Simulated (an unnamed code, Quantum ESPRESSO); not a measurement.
# In2S2, 1 layer: the energy at a withheld member of a series

How the rows were computed: Quantum ESPRESSO 7.5, PBE, GBRV ultrasoft. Cell and atoms are first relaxed; each strained cell is then held and the atoms relax in it. A periodic run with 15 Å of vacuum in the starting cell gives the vacuum levels, and bands follow along a path. The series steps biaxial strain. Energies count from the lowest.

```tsv
biaxial strain	energy (eV)
-4 %	0.1114
-3 %	0.0622
-2 %	0.0277
-1 %	0.0073
1 %	0.0050
2 %	0.0214
3 %	0.0484
4 %	0.0855
```

To predict: What is the energy at 0 %?

**Fit.** The rows at -1 % and 1 % give a slope of (0.0050 − (0.0073))/(1 − (−1)) = −0.00115, so a straight line gives 0.0062 eV. A parabola through these and the row at -2 % gives −0.0003 eV.

What the calculation gave: 0.0000 eV. The line misses by +0.0062 and the parabola by −0.0003 eV. The parabola does better.

Caveats: Semilocal gaps are too small; the 1×1 cell can't ripple over many cells under compression as a free sheet would. No spin-orbit coupling.

Measured cost of this study's runs, whether or not they are used above (PBE, InS, 4 atoms), all on 4 MPI ranks of Intel Xeon Platinum 8259CL at 2.50GHz (Skylake/Cascade Lake), shared host:

| program | run | k-mesh | cutoff | runs | wall time |
| --- | --- | --- | --- | --- | --- |
| Quantum ESPRESSO's pw.x | relaxation of atoms | 12×12×1 | 50 Ry | 9 | 53 s to 6.6 min each |
| Quantum ESPRESSO's pw.x | SCF | 12×12×1 | 40 Ry | 9 | 31 to 38 s each |
| Quantum ESPRESSO's pp.x | post-processing | – | – | 9 | 1.8 to 2 s each |
| Quantum ESPRESSO's pw.x | bands at fixed density | – | 40 Ry | 9 | 30 to 33 s each |

Each time is that of one step. Some steps read the files of earlier runs, which need not all be listed here.

[Logs are printed without paths, hosts, clocks, repeated set-up lines and the standing remarks that a program may print on its own settings, such as how far it seeks lower states.]
